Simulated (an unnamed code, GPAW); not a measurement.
# STM contrast on Ta2NS2 MXene monolayer

Wanted: filled- and empty-state images of Ta2NS2 MXene monolayer, with its work function.

Method: unnamed-code plane waves; layer without images along its normal, relaxation of atoms and in-plane cell, in the first sound run; inputs show where later runs differ, in GPAW 26.7.0 and the unnamed code.

Most raw output is cut from this account.

### 1. The structure

The cell holds 5 atoms: 2 S, 2 Ta and 1 N. Its edges and angles: a = 3.155 Å, b = 3.155 Å, c = 24.144 Å, α = 90.0°, β = 90.0°, γ = 120.0°. Vacuum lies along c.

### 2. Relaxing the atoms

Forces are removed first; all later runs use this geometry.

The input, input.yaml:

```yaml
crystal:
  lattice:
    - [3.15458, 0.0, 0.0]
    - [-1.57729, 2.7319464183, 0.0]
    - [0.0, 0.0, 24.1441631042]
  atoms:
    - { symbol: S, position: [0.3333333333, 0.6666666667, 0.3727609013] }
    - { symbol: Ta, position: [0.6666666667, 0.3333333333, 0.4484466197], spin: 1.0 }
    - { symbol: "N", position: [0.0, 0.0, 0.5] }
    - { symbol: Ta, position: [0.3333333333, 0.6666666667, 0.5515533803], spin: 1.0 }
    - { symbol: S, position: [0.6666666667, 0.3333333333, 0.6272390987] }
  periodic: [true, true, false]
magnetization:
  spin_polarized: true
kpoints:
  mp_grid: { grid: [12, 12, 1] }
hamiltonian:
  xc: pbe
scf:
  occupations: { method: fermi_dirac, width: 0.05 }
relax:
  f_tol: 0.01
  max_steps: 90
  cell: {}
```

Command:

```
$ dft run input.yaml --threads 4 --pin off --max-ram 8192MiB --backend cpu --events-out ev --progress --plain --runs-dir out
```

Elapsed: 57 s, on 4 threads of Intel Xeon 6975P-C (Granite Rapids), shared host; peak memory 0.93 GiB; 3.3 min of CPU time.

Relaxation path:

```tsv
step	energy less that of the first step (eV)	largest force component (eV/Å)	volume (Å³)
1	0.0000	2.2617	311.01
2	-0.5420	0.9525	317.93
3	-0.7961	0.9098	345.07
4	-0.8367	0.1167	341.83
5	-0.8382	0.0047	342.66
6*	-0.8512	0.0041	342.66
7	-0.8512	0.0016	343.02
8*	-0.8513	0.0016	343.02
```

Relaxation steps marked * repeat the geometry before them on a plane-wave basis chosen anew for their cell, so energy and pressure can jump there.

The run keeps the 12 symmetry operations that it works with, so distortions that break them were not tested.

```tsv
cell as run	before	after	change
a (Å)	3.155	3.313	+5.0 %
b (Å)	3.155	3.313	+5.0 %
```

The atoms that moved most (Å, along periodic axes as changes of fractional coordinates times the final cell, across vacuum about the mean position):

```tsv
atom	dx	dy	dz	length
S5	0.000	0.000	-0.348	0.348
S1	0.000	0.000	0.348	0.348
Ta4	0.000	0.000	-0.107	0.107
Ta2	0.000	0.000	0.107	0.107
```

The relaxed structure:

```xyz
5
Lattice="3.3129 0.0000 0.0000 -1.6565 2.8691 0.0000 0.0000 0.0000 36.0883" Properties=species:S:1:pos:R:3
S     0.0000    1.9127    9.3475
Ta    1.6565    0.9564   10.9339
N     0.0000    0.0000   12.0721
Ta    0.0000    1.9127   13.2103
S     1.6565    0.9564   14.7966
```

This step gave:

```
free energy         : -22057.7940 eV
smearing term TS    : 0.01011 eV
symmetry operations : 12
```

The relaxation lowered the energy of the cell by 0.851 eV.

### 3. The slab's potential

With the geometry fixed, the planar mean of the potential gives the vacuum level on each side.

This step: GPAW, PAW setups; slab in vacuum (GPAW 26.7.0).

The cell differs from the one that the last finished run ended in (c 36.088 → 23.449 Å).

The input, run.py:

```python
import json
import numpy as np
from ase import Atoms
from ase.dft.stm import STM
from gpaw import GPAW, PW

slab = Atoms(
    ['S', 'Ta', 'N', 'Ta', 'S'],
    positions=[
        [0.00000, 1.91272, 9.00000],
        [1.65647, 0.95636, 10.58639],
        [0.00000, -0.00000, 11.72456],
        [0.00000, 1.91272, 12.86274],
        [1.65647, 0.95636, 14.44913]],
    cell=[[3.31293, 0.0, 0.0], [-1.65647, 2.86908, -0.0], [0.0, 0.0, 23.4491]],
    pbc=[True, True, False],
    magmoms=[0.0, 1.0, 0.0, 1.0, 0.0])

slab.calc = GPAW(mode=PW(500), xc='PBE', kpts={'size': (12, 12, 1), 'gamma': True},
                 occupations={'name': 'fermi-dirac', 'width': 0.05}, nbands='160%',
                 convergence={'density': 1e-05}, maxiter=200,
                 poissonsolver={'dipolelayer': 'xy'},
                 symmetry={'tolerance': 1e-3}, txt='slab.txt')
result = {}
energy = slab.get_potential_energy()
fermi = slab.calc.get_fermi_level()
v = slab.calc.get_electrostatic_potential().mean((0, 1)) - fermi
n = slab.calc.get_pseudo_density().mean((0, 1))
L = slab.cell[2, 2]
z = np.arange(len(v)) * L / len(v)
low, high = slab.positions[:, 2].min(), slab.positions[:, 2].max()
below, above = np.interp([low - 6.8, high + 6.8], z, v)
slopes = [np.interp(x, z, np.gradient(v, z)) for x in (low - 6.8, high + 6.8)]
eps = np.array([[slab.calc.get_eigenvalues(k, s) for k in range(len(slab.calc.get_ibz_k_points()))]
                for s in range(slab.calc.get_number_of_spins())]) - fermi
top, bottom = eps[eps < 0].max(), eps[eps > 0].min()
dipole = slab.get_dipole_moment()[2]
print(f'energy {energy:.4f} eV, Fermi level {fermi:.4f} eV, dipole {dipole:.5f} e A')
print(f'potential 6.8 A off the faces, from the Fermi level: lower {below:.4f} eV, upper {above:.4f} eV')
print(f'slope of the potential there: lower {slopes[0]:.5f}, upper {slopes[1]:.5f} eV/A')
print(f'nearest levels on the mesh: {top:.4f} and {bottom:.4f} eV')
print('magnetic moment', round(slab.get_magnetic_moment(), 3))
result.update(energy=energy, fermi=fermi, dipole=dipole, below=below, above=above, slopes=slopes, edges=[top, bottom],
              z=z.tolist(), v=v.tolist(), n=n.tolist(), positions=slab.positions.tolist(),
              forces=slab.get_forces(apply_constraint=False).tolist(), moments=slab.get_magnetic_moments().tolist())

# Images need the states of the whole zone, up to time reversal
slab.calc = slab.calc.fixed_density(symmetry={'point_group': False}, txt='states.txt',
                                    convergence={'bands': 'CBM+1.8'})
stm = STM(slab)
result['stm'] = []
for bias in [-2.0, -1.0, 1.5]:
    height = high + 3.0
    current = stm.get_averaged_current(bias, height)
    x, y, h = stm.scan(bias, current)
    i, f = divmod(height / L * stm.ldos.shape[2], 1)
    I = abs((1 - f) * stm.ldos[:, :, int(i)] + f * stm.ldos[:, :, int(i) + 1])
    print(f'bias {bias} V: mean current at 3.0 A {current:.4e}, corrugation {np.ptp(h):.4f} A')
    result['stm'].append(dict(bias=bias, current=current, h=(h - high).tolist(), I=I.tolist()))
json.dump(result, open('result.json', 'w'))
```

Command:

```
$ OMP_NUM_THREADS=1 OPENBLAS_NUM_THREADS=1 python run.py
```

Numbers from this step:

- dipole along the normal: 4.26e-4 e·Å
- levels nearest the Fermi level on the mesh: -0.03534, 0.1406 eV from the Fermi level
- upper work function: 5.096 eV
- lower work function: 5.104 eV
- corrugation -2: 0.4145 Å
- corrugation -1: 0.3489 Å
- corrugation 1.5: 0.2157 Å
- sum of the site moments: 0 μB

The electrostatic potential energy of an electron (without an applied field's), less the Fermi level, planar mean oscillates, so the rows of the table below give means over windows of 1.69 Å about each position, cut where the curve ends. Its maxima inside the range that stand out by 2 % of the span (Å: eV): 9.7: -6.31, 11.3: -10.4, 12.1: -10.4, 13.8: -6.32. Its minima: 9.0: -17.5, 10.6: -22.1, 11.7: -14.4, 12.9: -22.1, 14.4: -17.5.

Table of electrostatic potential energy of an electron (without an applied field's), less the Fermi level, planar mean by z; means over each step:

z (Å), electrostatic potential energy of an electron (without an applied field's), less the Fermi level, planar mean (eV) and a bar from the least value:
```
     0.84        5.1 ##############################
     2.54        5.1 ##############################
     4.23        5.1 ##############################
     5.92        5.1 ##############################
     7.61        3.6 ############################
     9.30      -10.5 ########
    10.99      -15.9 
    12.68      -15.6 #
    14.37       -9.2 ##########
    16.05        4.3 #############################
    17.75        5.1 ##############################
    19.44        5.1 ##############################
    21.12        5.1 ##############################
    22.82        5.1 ##############################
```

Table of pseudo valence density, planar mean by z:

```tsv
z (Å)	pseudo valence density, planar mean (e/Å³)
5.5	4.1e-5
6.0	1.9e-4
6.5	9.4e-4
7.0	0.00466
7.5	0.0227
8.0	0.111
8.5	0.330
9.0	0.375
9.5	0.469
10.0	0.548
10.5	1.20
11.0	0.813
11.5	0.699
12.0	0.691
12.5	0.876
13.0	1.13
13.5	0.503
14.0	0.473
14.5	0.377
15.0	0.310
15.5	0.0959
16.0	0.0198
16.5	0.00382
17.0	8.0e-4
17.5	1.6e-4
18.0	3.3e-5
```

Tip height over the top atom over a1 and a2. Sample bias -2 V, constant current at the mean current 3.0 Å over the top atom.

Ten even steps from '_' (2.76 Å) to '@' (3.18 Å):
```
==============++++++++==============
==========--------------============
======----::::::::::::----==========
++====--::....__....::--====++++++++
++==--::..________..::--==++++****++
++==--::..______..::--==++****##****
++++--::________::--++++**########**
**++--::..__..::--++**##%%%%%%%%%%##
**++--::....::--++**##%%%%@@@@%%%%##
**++--::::::--++**##%%@@@@@@@@@@%%##
++==--------==++##%%@@@@@@@@@@@@%%##
++====--====++**%%%%@@@@@@@@@@%%%%**
++========++**##%%@@@@@@@@@@@@%%##**
++======++++**##%%@@@@@@@@@@%%##**++
========++**####%%%%@@@@%%%%####**++
========++****##%%%%%%%%%%##****++==
========++++****########****++++====
========++++++++******++++++++======
```
Columns: a1 from 0 to 0.944; rows upwards: a2 from 0 to 0.944.

Local density of states summed over the bias window over a1 and a2. Sample bias -2 V, constant height 3.0 Å over the top atom.

Ten even steps from '_' (2.77 × 1e-5 arbitrary) to '@' (8.01 × 1e-5 arbitrary):
```
::::::::::::::::::::::::::::::::::::
::::::::::::::......::::::::::::::::
::::::....................::::::::::
--::::....__________....::::--------
--::::..____________..::::----====--
--::::..__________..::::--==++++++==
==::....________....::==++++****++++
==::....______....::==++**######**++
==::....____....::==++**##%%%%##**++
==::::......::::==++##%%@@@@@@%%##++
==::::....::::==++**%%@@@@@@@@%%**++
--::::..::::--++**##@@@@@@@@@@##**++
--::::::::--==++##%%@@@@@@@@%%##++==
--::::::----++**##%%@@@@@@%%##**++--
::::::::--==++**####%%%%####**++==--
::::::::--==++++****##****++++==--::
::::::::----==++++++++++++==----::::
::::::::------==========------::::::
```
Columns: a1 from 0 to 0.944; rows upwards: a2 from 0 to 0.944.

Tip height over the top atom over a1 and a2. Sample bias -1 V, constant current at the mean current 3.0 Å over the top atom.

Values in Å, 12 rows by 16 columns, each cell a mean:
```
2.94 2.94 2.94 2.95 2.96 2.96 2.96 2.96 2.96 2.96 2.96 2.96 2.95 2.94 2.94 2.94
2.95 2.95 2.94 2.93 2.92 2.91 2.91 2.90 2.91 2.92 2.93 2.94 2.94 2.95 2.95 2.95
2.97 2.96 2.93 2.90 2.87 2.85 2.84 2.85 2.87 2.90 2.93 2.96 2.97 2.98 2.99 2.98
2.99 2.96 2.93 2.88 2.84 2.82 2.82 2.85 2.89 2.94 2.97 3.00 3.02 3.03 3.03 3.02
3.01 2.96 2.92 2.87 2.84 2.83 2.86 2.90 2.95 3.00 3.04 3.07 3.08 3.09 3.08 3.05
3.01 2.96 2.92 2.88 2.86 2.88 2.91 2.95 3.01 3.06 3.09 3.11 3.12 3.12 3.10 3.07
3.01 2.97 2.93 2.90 2.91 2.94 2.98 3.03 3.08 3.12 3.14 3.15 3.15 3.13 3.11 3.07
3.00 2.96 2.93 2.93 2.95 2.98 3.02 3.07 3.11 3.14 3.16 3.16 3.15 3.13 3.10 3.05
2.98 2.95 2.94 2.95 2.98 3.02 3.06 3.10 3.13 3.15 3.15 3.15 3.13 3.10 3.07 3.02
2.96 2.94 2.94 2.96 2.99 3.03 3.07 3.10 3.12 3.13 3.13 3.12 3.10 3.07 3.03 2.99
2.94 2.94 2.95 2.97 2.99 3.03 3.05 3.07 3.09 3.09 3.08 3.06 3.04 3.01 2.98 2.96
2.94 2.94 2.95 2.96 2.98 3.00 3.02 3.03 3.04 3.03 3.02 3.01 2.99 2.97 2.95 2.94
```
Columns: a1 from 0 to 0.944; rows upwards: a2 from 0 to 0.944.

Local density of states summed over the bias window over a1 and a2. Sample bias -1 V, constant height 3.0 Å over the top atom.

Values in units of 1e-5 arbitrary, 12 rows by 16 columns, each cell a mean:
```
1.8 1.8 1.8 1.8 1.9 1.9 1.9 1.9 1.9 1.9 1.9 1.9 1.8 1.8 1.8 1.8
1.8 1.8 1.8 1.7 1.7 1.7 1.7 1.7 1.7 1.7 1.7 1.8 1.8 1.8 1.8 1.9
2.0 1.9 1.7 1.6 1.6 1.5 1.5 1.5 1.6 1.6 1.7 1.9 2.0 2.0 2.0 2.0
2.1 1.9 1.7 1.6 1.5 1.4 1.4 1.5 1.6 1.8 2.0 2.1 2.2 2.3 2.3 2.2
2.2 1.9 1.7 1.6 1.5 1.5 1.5 1.6 1.8 2.1 2.3 2.5 2.6 2.6 2.5 2.4
2.2 1.9 1.7 1.6 1.5 1.6 1.7 1.9 2.1 2.4 2.7 2.8 2.9 2.8 2.7 2.5
2.2 1.9 1.7 1.6 1.7 1.8 2.0 2.2 2.6 2.9 3.1 3.2 3.2 3.0 2.8 2.5
2.1 1.9 1.8 1.7 1.8 2.0 2.2 2.5 2.8 3.1 3.2 3.3 3.2 3.0 2.7 2.4
2.0 1.9 1.8 1.8 2.0 2.2 2.4 2.7 3.0 3.2 3.2 3.2 3.0 2.7 2.5 2.2
1.9 1.8 1.8 1.9 2.1 2.3 2.5 2.7 2.9 3.0 3.0 2.9 2.7 2.5 2.3 2.0
1.8 1.8 1.8 1.9 2.1 2.2 2.4 2.5 2.6 2.7 2.6 2.5 2.3 2.1 2.0 1.9
1.8 1.8 1.8 1.9 2.0 2.1 2.2 2.3 2.3 2.3 2.2 2.1 2.0 1.9 1.8 1.8
```
Columns: a1 from 0 to 0.944; rows upwards: a2 from 0 to 0.944.

Tip height over the top atom over a1 and a2. Sample bias 1.5 V, constant current at the mean current 3.0 Å over the top atom.

Ten even steps from '_' (2.91 Å) to '@' (3.12 Å):
```
::::::::--------------------::::::::
::::::::::::::::::::::::::::::::::::
--::::::::............::::::::------
----::::....______....::::----------
----::....________....::----========
----::..__________..::----==++++++==
==--::..________..::--==++********++
==--::..______..::--==**####%%####**
==--::........::--==**##%%%%%%%%##**
==--::......::--==**##%%@@@@@@%%##**
==--::::::::--==**##%%@@@@@@@@%%##**
----::::::----++##%%@@@@@@@@@@%%##++
----::::----==**##%%@@@@@@@@%%##**==
--::::::--==++**%%%%@@@@@@%%%%**++==
--::::----==++**##%%%%%%%%##**++==--
::::::----==++**##########**++==----
::::::----====++********++====----::
::::::--------==========--------::::
```
Columns: a1 from 0 to 0.944; rows upwards: a2 from 0 to 0.944.

Local density of states summed over the bias window over a1 and a2. Sample bias 1.5 V, constant height 3.0 Å over the top atom.

Ten even steps from '0' (0.82 × 1e-4 arbitrary) to '9' (1.31 × 1e-4 arbitrary):
```
111222222222222111
211121111111211122
221111111111112222
222110000011222222
221100000011223333
321100000112344444
321100001123456654
321100011235677765
321100112356788765
321111123567888765
321111235678998765
322122346789998764
221122457889988754
221223467888887643
211223467777776432
212223456666654322
112223445555443222
112222333333322221
```
Columns: a1 from 0 to 0.944; rows upwards: a2 from 0 to 0.944.

The potential is flat to 1.9e-4 eV/Å where it is read, so the vacuum is wide enough. The geometry is the other program's minimum; here the largest force on a free atom is 0.038 eV/Å.

(Continued in part 2 of 2.)

[Logs are printed without paths, hosts, clocks, repeated set-up lines and the standing remarks that a program may print on its own settings, such as how far it seeks lower states.]

[Hosts, paths, dates, database ids (printed as entryN), source tags and the programs' standing remarks are cut or masked in the printed files.]
